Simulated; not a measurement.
# Simulated STM of 1T-SbTeI, 3 layers, AA, part 2 of 2

Wanted: filled- and empty-state images of 1T-SbTeI, 3 layers, AA.

Plane-wave DFT, LDA, built-in PAW (the session's first sound run).

So far, corrugation at -2 V, setpoint from 3.5 Å (Å): step 3 (band densities for the images) 0.499.

## 4. Another functional: hamiltonian.xc = "pbe"

This step: plane-wave DFT, PBE, built-in PAW; Tersoff-Hamann images, but for the change named below.

The geometry is kept and the functional is PBE; other changes against the main runs: but for the change named below files.

File input.yaml:

```yaml
crystal:
  lattice:
    - [4.2038843835, 0.0, 0.0]
    - [-2.1019421918, 3.6406706707, 0.0]
    - [0.0, 0.0, 33.9498600555]
  atoms:
    - { symbol: I, position: [0.6666666667, 0.3333333333, 0.2503692206] }
    - { symbol: Sb, position: [0.0, 0.0, 0.3092682165] }
    - { symbol: Te, position: [0.3333333333, 0.6666666667, 0.3586460889] }
    - { symbol: I, position: [0.6666666667, 0.3333333333, 0.4455932119] }
    - { symbol: Sb, position: [0.0, 0.0, 0.5051411595] }
    - { symbol: Te, position: [0.3333333333, 0.6666666667, 0.5543814605] }
    - { symbol: I, position: [0.6666666667, 0.3333333333, 0.6412958593] }
    - { symbol: Sb, position: [0.0, 0.0, 0.7007223162] }
    - { symbol: Te, position: [0.3333333333, 0.6666666667, 0.7496307794] }
kpoints:
  mp_grid: { grid: [18, 18, 1] }
hamiltonian:
  xc: pbe
scf:
  occupations: { method: fermi_dirac, width: 0.05 }
  convergence: { dr2_threshold: 1.0e-09 }
  n_extra_bands: 16
efield:
  axis: 3
  dipole_correction: true
  ramp_position: 0.97
  ramp_width: 0.06
output:
  band_densities: [{ e_range: [-2.0, 0] }, { e_range: [0, 2.0] }]
  write_potential: true
  write_density: true
  volumetric_format: npy
```

Started as:

```bash
> dft run input.yaml --threads 4 --pin off --max-ram 12288MiB --backend cpu --events-out ev --progress --plain --runs-dir out
```

Wall time 97 s (4 threads of Arm Neoverse V2, shared host); peak memory 2.3 GiB.

Numbers from this step:

- energy at zero smearing: -62933.9841 eV
- dipole along the normal: 0.1053 e·Å
- decay constant at -2 V: 1.226 Å⁻¹
- decay constant at +2 V: 0.9688 Å⁻¹
- step between the vacuum levels: -1.245 eV

Tip height over the top atom over a1 and a2. Constant current at the density 3.936e-05 e/Å^3, sample bias -2 V.

Values in Å, 12 rows by 16 columns, each cell a mean:
```
3.25 3.30 3.38 3.45 3.51 3.56 3.59 3.61 3.60 3.58 3.54 3.49 3.42 3.34 3.28 3.24
3.32 3.40 3.48 3.55 3.60 3.64 3.66 3.67 3.65 3.62 3.57 3.50 3.42 3.34 3.29 3.28
3.42 3.50 3.57 3.63 3.68 3.70 3.71 3.70 3.67 3.63 3.56 3.49 3.41 3.34 3.32 3.35
3.49 3.57 3.63 3.68 3.71 3.73 3.73 3.71 3.67 3.61 3.54 3.46 3.39 3.35 3.36 3.41
3.54 3.61 3.67 3.70 3.72 3.72 3.71 3.68 3.63 3.56 3.48 3.41 3.36 3.35 3.39 3.47
3.57 3.62 3.66 3.69 3.70 3.69 3.66 3.62 3.56 3.49 3.42 3.36 3.34 3.36 3.42 3.49
3.56 3.60 3.63 3.64 3.64 3.62 3.58 3.53 3.47 3.40 3.35 3.31 3.32 3.37 3.43 3.50
3.52 3.55 3.57 3.57 3.56 3.53 3.49 3.44 3.38 3.33 3.30 3.29 3.32 3.36 3.42 3.47
3.45 3.46 3.47 3.46 3.45 3.42 3.39 3.36 3.33 3.31 3.30 3.31 3.33 3.36 3.39 3.42
3.36 3.37 3.37 3.36 3.36 3.35 3.35 3.35 3.35 3.35 3.35 3.35 3.35 3.35 3.35 3.36
3.28 3.28 3.29 3.31 3.34 3.37 3.40 3.42 3.43 3.43 3.42 3.40 3.37 3.34 3.31 3.29
3.23 3.25 3.29 3.35 3.40 3.45 3.49 3.52 3.52 3.51 3.49 3.45 3.40 3.34 3.29 3.24
```
Columns: a1 from 0 to 0.967; rows upwards: a2 from 0 to 0.967.

Tip height over the top atom over a1 and a2. Constant current at the density 4.504e-04 e/Å^3, sample bias +2 V.

Ten even steps from '_' (3.36 Å) to '@' (3.64 Å), each cell a mean:
```
::::::----======++++********************++++====----::::::::
::::----====++++****################******++++==----::::::::
::----==++++****####%%%%%%%%%%%%%%####****++++==----::::::::
--====++****####%%%%%%@@@@@@%%%%%%%%####**++++==----::::::--
--==++****####%%%%@@@@@@@@@@@@%%%%%%##****++====----::::----
==++++**##%%%%@@@@@@@@@@@@@@@@@@%%%%##**++++==------::------
==++**####%%@@@@@@@@@@@@@@@@@@%%%%##****++==----::::::----==
++****##%%%%@@@@@@@@@@@@@@@@%%%%####**++====--::::::::----==
++**####%%%%@@@@@@@@@@@@@@%%%%####**++==----::::::::::--====
++**####%%%%@@@@@@@@@@@@%%%%##****++==----::......::::--====
++**####%%%%%%@@@@@@%%%%%%##****++==--::::........::::--==++
++**####%%%%%%%%%%%%####****++====--::....______....::--==++
++****################**++++==----::..__________....::--====
++++******######******++====--::::..____________....::--====
++++++********++++++====----::....______________..::::----==
====++++++++++++======--::::....______________....::::----==
================------::::::......________........::::------
--------------------::::::::..................::::::::------
----------------::::::::::::::::::::::::::::::::::::::::----
::::::::::::::::------------------------------------::::::::
::::::::::::--------========================--------::::::::
::::::::::------======++++++++++++++++++++======----::::::::
```
Columns: a1 from 0 to 0.967; rows upwards: a2 from 0 to 0.967.

The gap is 0.51 eV.

## 5. Another functional: hamiltonian.xc = "r2scan"

This step: plane-wave DFT, r2SCAN, built-in PAW; Tersoff-Hamann images, but for the change named below.

The geometry is kept and the functional is r2SCAN; other changes against the main runs: but for the change named below files and cutoff 420 → 500.

Edit input.yaml of step 4 so:

```diff
@@ -18,3 +18,3 @@
 hamiltonian:
-  xc: pbe
+  xc: r2scan
 scf:
```

Elapsed: 3.8 min, on 4 threads; peak memory 3.6 GiB.

Numbers from this step:

- energy at zero smearing: -63067.9795 eV
- dipole along the normal: 0.1193 e·Å
- decay constant at -2 V: 1.247 Å⁻¹
- decay constant at +2 V: 1.000 Å⁻¹
- step between the vacuum levels: -1.411 eV

Tip height over the top atom over a1 and a2. Constant current at the density 2.351e-05 e/Å^3, sample bias -2 V.

Ten even steps from '_' (3.24 Å) to '@' (3.72 Å):
```
__..::==++**########**++==::..__
..::==++**##%%%%%%##**++==::..__
::==++##%%%%@@@@%%%%##++==::....
--++**%%@@@@@@@@@@%%**++--::..::
==**##%%@@@@@@@@%%##**==--::::--
++##%%@@@@@@@@@@%%##++==::::::==
**##%%@@@@@@@@%%##**==--::::--==
**##%%%%@@%%%%##**++--::..::--++
**####%%%%####**++--::....::--++
++****##****++==--::......::--==
==++++++++====--::........::--==
--======----::::..........::::--
::::::::::::::::::::::::::::::::
..........::::----------::::....
______..::--====++++====--::..__
____..::--==++******++==--::..__
```
Columns: a1 from 0 to 0.938; rows upwards: a2 from 0 to 0.938.

Tip height over the top atom over a1 and a2. Constant current at the density 3.337e-04 e/Å^3, sample bias +2 V.

Ten even steps from '_' (3.39 Å) to '@' (3.60 Å):
```
----==++++****####****++++==----
--==++**####%%%%%%####**++==----
--++**##%%%%@@@@%%%%##**++------
==++##%%@@@@@@@@@@%%##++==------
++**##%%@@@@@@@@%%##**++--------
++**%%@@@@@@@@@@%%**++==::::::==
++##%%@@@@@@@@%%##++==::::::::==
++##%%%%@@%%%%##++==::......::==
++**##%%%%##**++==::..____..::==
++**######**++==::..______..::==
++++****++++==::..________..::==
==++++++==--::::..______..::::--
--====------::::........::::----
------------::::::::::::::------
------------============--------
::------==++++++++++++++==------
```
Columns: a1 from 0 to 0.938; rows upwards: a2 from 0 to 0.938.

The gap is 0.59 eV.

## 6. The same run with other settings

This step: plane-wave DFT, LDA, built-in PAW; Tersoff-Hamann images.

A run with a changed input: it repeats the earlier run that gave the images with kpoints.mp_grid.grid from [18, 18, 1] to [4, 4, 1]; its output block differs too.

Edit input.yaml of step 5 so:

```diff
@@ -16,5 +16,5 @@
 kpoints:
-  mp_grid: { grid: [18, 18, 1] }
+  mp_grid: { grid: [4, 4, 1] }
 hamiltonian:
-  xc: r2scan
+  xc: lda
 scf:
```

The job ended after 11 s (4 threads; peak memory 1 GiB).

```
                                    quantity  this run  earlier run  difference
               dipole along the normal (e·Å)   0.08429       0.1028      -0.019
                decay constant at -2 V (Å⁻¹)     1.287        1.270       0.017
corrugation at -2 V, setpoint from 3.5 Å (Å)    0.4345       0.4986      -0.064
                decay constant at +2 V (Å⁻¹)     1.019        1.025     -0.0060
corrugation at +2 V, setpoint from 3.5 Å (Å)    0.2703       0.2613      0.0091
```

What moves beyond 0.01 in its unit (for the dipole 0.5 % and 5e-5 e·Å, for corrugations under 0.1 Å a tenth of their size): dipole along the normal (-0.0185 e·Å), corrugation at -2 V, setpoint from 3.5 Å (-0.064 Å) and decay constant at -2 V (+0.0167 Å⁻¹).

The change shows in the results, which are not taken further.

## 7. The same run with other settings

Another changed input: it repeats the earlier run that gave the images with scf.mixing.preconditioner to ldos, scf.mixing.algorithm to msr1 and scf.mixing.beta to 0.7; its output block differs too.

Edit input.yaml of step 6 so:

```diff
@@ -16,3 +16,3 @@
 kpoints:
-  mp_grid: { grid: [4, 4, 1] }
+  mp_grid: { grid: [18, 18, 1] }
 hamiltonian:
@@ -23,2 +23,3 @@
   n_extra_bands: 16
+  mixing: { preconditioner: ldos, algorithm: msr1, beta: 0.7 }
 efield:
```

Elapsed: 94 s, on 4 threads; peak memory 2.3 GiB; 6.2 min of CPU time.

Numbers from this step:

```
energy at zero smearing        : -61558.4326 eV
dipole along the normal        : 0.1028 e·Å
decay constant at -2 V         : 1.270 Å⁻¹
decay constant at +2 V         : 1.025 Å⁻¹
step between the vacuum levels : -1.216 eV
```

Tip height over the top atom over a1 and a2. Constant current at the density 3.799e-05 e/Å^3, sample bias -2 V.

Ten even steps from '0' (3.23 Å) to '9' (3.73 Å), each cell a mean:
```
000123345566677776665543221000
011234456677777777765543221000
122345667788888887766543221100
233456778889999888766543221111
344567788999999988766543221112
445678899999999988765443222223
456778999999999887765433222234
567788999999999877654432222334
567889999999998876554322222345
667889999999887765543222223345
677888999988877655432222223445
667788888887766544322111223445
666777777776655433221111223445
566666666665544322111111223445
555555555544433221111111223344
444444444433322211111111223334
333333333322222211111122222233
222222222222222222222222222222
111111112222223333333222222111
000011112233334444443332221110
000001122334445555544433221100
000011233445556666555443221000
```
Columns: a1 from 0 to 0.967; rows upwards: a2 from 0 to 0.967.

Tip height over the top atom over a1 and a2. Constant current at the density 3.801e-04 e/Å^3, sample bias +2 V.

Ten even steps from '_' (3.37 Å) to '@' (3.63 Å), each cell a mean:
```
..::::::----====++++++****************++++++====----::::::..
::::::----==++++******##############****++++====----::::::::
::----====++****######%%%%%%%%%%######****++====----::::::::
----==++++**####%%%%%%%%@@@@%%%%%%####****++====----::::::::
--==++++**####%%%%@@@@@@@@@@@@%%%%%%##****++==----::::::::--
====++**####%%%%@@@@@@@@@@@@@@%%%%####**++====----::::::----
==++**####%%%%@@@@@@@@@@@@@@@@%%%%##****++==----::::::::--==
++++**##%%%%@@@@@@@@@@@@@@@@%%%%####**++==----::::::::----==
++**####%%%%@@@@@@@@@@@@@@%%%%##****++==----::::::::::----==
++**####%%%%@@@@@@@@@@@@%%%%##****++==--::::......::::--====
++**####%%%%%%@@@@%%%%%%####**++++==--::::..........::--====
++****####%%%%%%%%%%####****++==----::....______....::--====
++****##############****++++==--::::..__________....::--====
++++****************++++====--::....____________....::----==
==++++++++**++++++++====--::::....______________....::----==
======++++++++======----::::....______________....::::----==
--============------::::::......____________......::::::----
----------------::::::::::......................::::::::::--
::::::::::::::::::::::::::::::::::::::::::::::::::::::::::::
::::::::::::::::::::----------------------------::::::::::::
::..::::::::::--------====================--------::::::::::
....::::::::----======++++++++++++++++++======------::::::..
```
Columns: a1 from 0 to 0.967; rows upwards: a2 from 0 to 0.967.

```
                                    quantity  this run  earlier run  difference
               dipole along the normal (e·Å)    0.1028       0.1028      1.8e-5
                decay constant at -2 V (Å⁻¹)     1.270        1.270      4.2e-8
corrugation at -2 V, setpoint from 3.5 Å (Å)    0.4986       0.4986     -2.7e-7
                decay constant at +2 V (Å⁻¹)     1.025        1.025     -2.1e-6
corrugation at +2 V, setpoint from 3.5 Å (Å)    0.2613       0.2613     -2.1e-6
```

Nothing in the table moves by 0.01 in its unit (for the dipole 0.5 % and 5e-5 e·Å). The run took 14 SCF cycles against 15.

## 8. Outcome

```yaml
filled_states_sample_bias_minus_0p8_v_setpoint_the_mean_density_at_3p5_a: corrugation 0.24 Å, highest over Te
filled_states_sample_bias_minus_2_v_setpoint_the_mean_density_at_3p5_a: corrugation 0.50 Å, highest over Te
filled_states_sample_bias_minus_3_v_setpoint_the_mean_density_at_3p5_a: corrugation 0.45 Å, highest over Te
empty_states_sample_bias_plus_0p8_v_setpoint_the_mean_density_at_3p5_a: corrugation 0.21 Å, highest over Te
empty_states_sample_bias_plus_2_v_setpoint_the_mean_density_at_3p5_a: corrugation 0.26 Å, highest over Te
empty_states_sample_bias_plus_3_v_setpoint_the_mean_density_at_3p5_a: corrugation 0.27 Å, highest over Te
```

What this shows: The bright spots lie over Te in the filled states and over Te in the empty states, with corrugations from 0.21 to 0.50 Å. Between 3 and 5 Å the density falls as exp(−2κz) with κ from 0.99 to 1.33 Å⁻¹, so the current drops by a factor of 7.2 to 14 per ångström. Biases count from the Fermi level of the run, which lies in the gap, so windows that don't reach a band edge give no image. The Tersoff-Hamann model takes an s-wave tip and leaves out forces between tip and sample. Spin-orbit coupling is left out, which matters for the bands of elements this heavy.

[Logs are printed without paths, hosts, clocks, repeated set-up lines and the standing remarks that a program may print on its own settings, such as how far it seeks lower states.]

[Hosts, paths, dates, database ids (printed as entryN), source tags and the programs' standing remarks are cut or masked in the printed files.]
